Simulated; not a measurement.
# GeCl2 (model cell, started as fluorite): phonon inputs changed

Which inputs matter for the phonons of GeCl2 (model cell, started as fluorite), and which break the run?

Calculated with an electronic-structure code; DFT PBEsol, scalar-relativistic, plane waves, PAW.

This is a report of a sequence of runs, with most program output left out.

The structure was built from a prototype and need not be the compound's stable phase.

### Step 1. Starting point

The structure is cubic, space group Fm-3m (No. 225). Conventional cell: a = 6.490 Å, b = 6.490 Å, c = 6.490 Å, α = 90.00°, β = 90.00°, γ = 90.00°. Nearest to Ge lie 8 Cl at 2.81 Å. Cl has 4 Ge at 2.81 Å nearest. Farther neighbours and most contacts between anions are not listed.

### Step 2. Modes at Γ

The cell comes from relaxations at this level that are not shown. The zone centre comes first: it holds the modes that light can see, as far as symmetry allows. The response to a homogeneous field gives the Born charges and the dielectric tensor, and its change with displacement the Raman tensors.

File input.yaml:

```yaml
crystal:
  lattice:
    - [0.0, 3.2449479433, 3.2449479433]
    - [3.2449479433, 0.0, 3.2449479433]
    - [3.2449479433, 3.2449479433, 0.0]
  atoms:
    - { symbol: Ge, position: [0.0, 0.0, 0.0] }
    - { symbol: Cl, position: [0.25, 0.25, 0.25] }
    - { symbol: Cl, position: [0.75, 0.75, 0.75] }
kpoints:
  mp_grid: { grid: [8, 8, 8] }
hamiltonian:
  xc: pbesol
scf:
  occupations: { method: fixed }
output:
  eigenvalues: true
phonons:
  method: dfpt
  dielectric: true
  rigid_motions: translations
  raman: true
```

Launch:

```bash
$ dft run input.yaml --threads 4 --pin off --max-ram 7168MiB --backend cpu --events-out ev --progress --plain --runs-dir out
```

It took 85 s on 4 threads of Arm Neoverse V2, shared host; peak memory 1 GiB; 5.5 min of CPU time.

This step gave:

```yaml
gap_on_the_k_mesh: 2.408 eV
volume_per_atom: 22.78 Å³
sum_rule_residual_before_enforcement: 7.08e-5 eV/Å²
miss_of_the_charge_sum_rule: 8.99e-4 e
estimated_error_of_the_dielectric_tensor: 0.01625
estimated_error_of_the_born_charges: 0.01492 e
point_group: m-3m
highest_optical_mode_at_the_zone_centre_no_lo_to_term: 197.7 cm⁻¹
lowest_optical_zone_centre_mode: -57.92 cm⁻¹
mean_high_frequency_dielectric_constant: 6.170
largest_born_charge_third_of_the_trace: 4.062 e
top_of_the_zone_centre_spectrum_with_the_field: 224.3 cm⁻¹
```

Without the LO-TO term. Patterns of degenerate modes are one choice out of their space. The modes at Γ (shares of kinetic energy by element, %) (negative means imaginary):

| mode | frequency (cm⁻¹) | symmetry | Ge % | Cl % |
| --- | --- | --- | --- | --- |
| 1 | -57.9 | T1u | 49 | 51 |
| 2 | -57.9 | T1u | 49 | 51 |
| 3 | -57.9 | T1u | 49 | 51 |
| 4 | 0.0 | acoustic | 51 | 49 |
| 5 | 0.0 | acoustic | 51 | 49 |
| 6 | 0.0 | acoustic | 51 | 49 |
| 7 | 197.7 | T2g | 0 | 100 |
| 8 | 197.7 | T2g | 0 | 100 |
| 9 | 197.7 | T2g | 0 | 100 |

Displacements in mode 1 (-57.9 cm⁻¹), the largest set to 1:
```
Ge1  0.00 -0.42  0.98
Cl2  0.00  0.43 -1.00
Cl3  0.00  0.43 -1.00
```

Displacements in mode 8 (197.7 cm⁻¹), the largest set to 1:
```
Ge1  0.00  0.00  0.00
Cl2  0.00  0.00  1.00
Cl3  0.00  0.00 -1.00
```

Before it was imposed, the acoustic sum rule was missed by 7.1e-5 eV/Å² and the charge sum rule by 9.0e-4 e. Small misses are needed for a sound result but don't prove that mesh and cutoff are converged. The lowest optical mode is imaginary, 57.9i cm⁻¹, so the energy falls along it.

### Step 3. The dispersion

Stability and thermal properties need the whole zone. Linear response on a 4×4×4 q mesh gives force constants as far as a supercell of that size would, and the tensors from the zone-centre run are typed in so that the long-range dipole term is interpolated apart.

input.yaml, the sections that differ from step 2:

```yaml
phonons:
  method: dfpt
  qmesh: [4, 4, 4]
  temperatures: { t_max: 1000, t_step: 50 }
  qpath:
    path:
      - [[0.0, 0.0, 0.0], [0.5, 0.0, 0.5], [0.625, 0.25, 0.625]]
      - [[0.375, 0.375, 0.75], [0.0, 0.0, 0.0], [0.5, 0.5, 0.5], [0.5, 0.25, 0.75], [0.5, 0.0, 0.5]]
    npoints: 10
  non_analytic_term:
    high_frequency_dielectric_tensor: [[6.1697, 0.0, 0.0], [0.0, 6.1697, 0.0], [0.0, 0.0, 6.1697]]
    born_effective_charges:
      - { species: Ge, tensor: [[4.0617, 0.0, 0.0], [0.0, 4.0617, 0.0], [0.0, 0.0, 4.0617]] }
      - { species: Cl, tensor: [[-2.0309, 0.0, 0.0], [0.0, -2.0309, 0.0], [0.0, 0.0, -2.0309]] }
      - { species: Cl, tensor: [[-2.0309, 0.0, 0.0], [0.0, -2.0309, 0.0], [0.0, 0.0, -2.0309]] }
    source: "zone-centre run at this cell"
# crystal, kpoints, hamiltonian, scf, output: as in step 2
```

Wall time 2.1 min (4 threads); peak memory 1.6 GiB.

This step gave:

- sum-rule residual before enforcement: 3.26e-5 eV/Å²
- lowest frequency on the path: -82.60 cm⁻¹
- highest frequency on the path or at a solved wavevector: 233.7 cm⁻¹
- lowest mode on the q mesh (acoustic modes at Γ apart): -78.61 cm⁻¹

Frequencies (cm⁻¹) solved at each irreducible wavevector; negative means imaginary. Frequencies by wavevector, by row:

| q in reciprocal lattice units | star | mode 1 | mode 2 | mode 3 | mode 4 | mode 5 | mode 6 | mode 7 | mode 8 | mode 9 |
| --- | --- | --- | --- | --- | --- | --- | --- | --- | --- | --- |
| 0 0 0 | 1 | -57.9 | -57.9 | -57.9 | 0 | 0 | 0 | 197.7 | 197.7 | 197.7 |
| 0 0 0.25 | 8 | -62 | -62 | 70.6 | 70.6 | 79 | 172.6 | 184.7 | 184.7 | 209.4 |
| 0 0 -0.5 | 4 | -72.2 | -72.2 | 87.7 | 112.2 | 112.2 | 162.7 | 164.9 | 164.9 | 187.2 |
| 0 0.25 0.25 | 6 | -78.6 | -78.6 | 28.1 | 28.1 | 123.1 | 143.3 | 185.6 | 185.6 | 228.3 |
| 0 0.25 -0.5 | 24 | -76.2 | -61.8 | 59.7 | 85.8 | 88 | 138.9 | 165.7 | 173.7 | 220.8 |
| 0 0.25 -0.25 | 12 | -76.4 | -64.4 | 47.1 | 106.3 | 126.9 | 134 | 153 | 182.2 | 213.3 |
| 0 -0.5 -0.5 | 3 | -78.3 | -78.3 | -61 | 44.5 | 44.5 | 166.2 | 167.3 | 167.3 | 233.7 |
| 0.25 -0.5 -0.25 | 6 | -73.4 | -37.4 | 19.9 | 87.7 | 87.7 | 137 | 137 | 180.5 | 227.7 |

Symmetry leaves 8 wavevectors to solve. The lowest mode among them, the acoustic zeros apart, lies at q = (0, 0.25, 0.25) and is imaginary, 78.6i cm⁻¹, so the energy falls along it. Between them the interpolated path dips to 83i cm⁻¹.

### Step 4. Test: a path without a q mesh

The change under test: a path without a q mesh. Against the base run the input also has no typed dielectric and Born tensors and a cap on SCF iterations.

input.yaml, the sections that differ from step 3:

```yaml
scf:
  occupations: { method: fixed }
  max_iter: 90
phonons:
  method: dfpt
  qpath: { path: [[0, 0, 0], [0.5, 0, 0]], npoints: 10 }
# crystal, kpoints, hamiltonian, output: as in step 3
```

The job ended after 0.02 s (4 threads; peak memory 0.031 GiB).

The input was rejected at the start.

The program's message: “Error: invalid value for `phonons.qpath`: set with method: dfpt but no qmesh — the dispersion is interpolated from the force constants that qmesh's solves give; without qmesh the run has at most the z …”

The fault put into the input: a path without a q mesh.

### Step 5. Test: spin polarisation on

The change under test: spin polarisation on. A non-magnetic cell should fall back to the same result. Against the base run the input also has no typed dielectric and Born tensors, no q mesh and Gaussian smearing of 0.05 eV.

File input.yaml:

```yaml
crystal:
  lattice:
    - [0.0, 3.2449479433, 3.2449479433]
    - [3.2449479433, 0.0, 3.2449479433]
    - [3.2449479433, 3.2449479433, 0.0]
  atoms:
    - { symbol: Ge, position: [0.0, 0.0, 0.0], spin: 1.0 }
    - { symbol: Cl, position: [0.25, 0.25, 0.25] }
    - { symbol: Cl, position: [0.75, 0.75, 0.75] }
kpoints:
  mp_grid: { grid: [8, 8, 8] }
hamiltonian:
  xc: pbesol
scf:
  occupations: { method: gaussian, width: 0.05 }
output:
  eigenvalues: true
  populations: true
magnetization:
  spin_polarized: true
phonons:
  method: dfpt
```

The job ended after 10 s (4 threads; peak memory 0.7 GiB; 37 s of CPU time).

Numbers from this step:

```
gap by spin                          : 2.408, 2.408 eV
sum-rule residual before enforcement : 3.27e-5 eV/Å²
```

Without the LO-TO term. Patterns of degenerate modes are one choice out of their space. The modes at Γ (shares of kinetic energy by element, %) (negative means imaginary):

(Unchanged from step 2.)

With spin polarisation on the modes at Γ move by less than 0.1 cm⁻¹.

### Step 6. Test: a typed displacement of 0.08 Å

The change under test: a typed displacement of 0.08 Å. A short step drowns in force noise and a long one picks up anharmonic terms. Against the base run the input also has finite displacements, to which this key belongs, in place of linear response, in a 2×2×2 supercell and no typed dielectric and Born tensors.

File input.yaml:

```yaml
crystal:
  lattice:
    - [0.0, 3.2449479433, 3.2449479433]
    - [3.2449479433, 0.0, 3.2449479433]
    - [3.2449479433, 3.2449479433, 0.0]
  atoms:
    - { symbol: Ge, position: [0.0, 0.0, 0.0] }
    - { symbol: Cl, position: [0.25, 0.25, 0.25] }
    - { symbol: Cl, position: [0.75, 0.75, 0.75] }
kpoints:
  mp_grid: { grid: [8, 8, 8] }
hamiltonian:
  xc: pbesol
scf:
  occupations: { method: fixed }
output:
  eigenvalues: true
phonons:
  method: fd
  supercell: [2, 2, 2]
  temperatures: { t_max: 1000, t_step: 50 }
  qpath:
    path:
      - [[0.0, 0.0, 0.0], [0.5, 0.0, 0.5], [0.625, 0.25, 0.625]]
      - [[0.375, 0.375, 0.75], [0.0, 0.0, 0.0], [0.5, 0.5, 0.5], [0.5, 0.25, 0.75], [0.5, 0.0, 0.5]]
    npoints: 10
  amplitude: 0.08
```

It took 2.9 min on 4 threads; peak memory 2.2 GiB.

Numbers from this step:

- atoms in the supercell: 24
- sum-rule residual before enforcement: 6.53e-4 eV/Å²
- miss of the charge sum rule: 5.29e-6 e
- lowest frequency on the path: -80.96 cm⁻¹
- lowest optical zone-centre mode: -57.84 cm⁻¹
- mean high-frequency dielectric constant: 6.166
- largest Born charge (third of the trace): 4.061 e
- top of the zone-centre spectrum with the field: 224.4 cm⁻¹

Without the LO-TO term. Patterns of degenerate modes are one choice out of their space. Modes at Γ, with each element's share of the kinetic energy (negative means imaginary):

| mode | frequency (cm⁻¹) | symmetry | Ge % | Cl % |
| --- | --- | --- | --- | --- |
| 1 | -57.8 | T1u | 49 | 51 |
| 2 | -57.8 | T1u | 49 | 51 |
| 3 | -57.8 | T1u | 49 | 51 |
| 4 | 0.0 | acoustic | 51 | 49 |
| 5 | 0.0 | acoustic | 51 | 49 |
| 6 | 0.0 | acoustic | 51 | 49 |
| 7 | 197.7 | T2g | 0 | 100 |
| 8 | 197.7 | T2g | 0 | 100 |
| 9 | 197.7 | T2g | 0 | 100 |

With finite displacements and a typed displacement of 0.08 Å in place of linear response, the modes at Γ move by up to 0.1 cm⁻¹. The program judged the typed step too long and went on with 0.02 Å, as its log says.

### Step 7. Results

```json
{"highest optical mode at the zone centre (no LO-TO term), base": "198 cm⁻¹", "lowest optical zone-centre mode, base": "-57.9 cm⁻¹", "highest optical mode at the zone centre (no LO-TO term), spin polarisation on": "198 cm⁻¹", "lowest optical zone-centre mode, spin polarisation on": "-57.9 cm⁻¹", "highest optical mode at the zone centre (no LO-TO term), a typed displacement of 0.08 Å": "198 cm⁻¹", "lowest optical zone-centre mode, a typed displacement of 0.08 Å": "-57.8 cm⁻¹"}
```

With a path without a q mesh the run was refused at the start: a path without a q mesh. With spin polarisation on the modes at Γ move by less than 0.1 cm⁻¹. With finite displacements and a typed displacement of 0.08 Å in place of linear response, the modes at Γ move by up to 0.1 cm⁻¹. The program judged the typed step too long and went on with 0.02 Å, as its log says. The base run itself has imaginary modes: it ran to its end, but the structure is not a minimum. The program warns that the interpolation holds no quadrupole term, so branches close to Γ can be off in this crystal. The starting cell was built on a prototype and not taken from a measurement, so the phase need not exist. These are harmonic frequencies at zero temperature: anharmonic shifts, linewidths and thermal expansion are left out.

[Logs are printed without paths, hosts, clocks, repeated set-up lines and the standing remarks that a program may print on its own settings, such as how far it seeks lower states.]

[Hosts, paths, dates, database ids (printed as entryN), source tags and the programs' standing remarks are cut or masked in the printed files.]
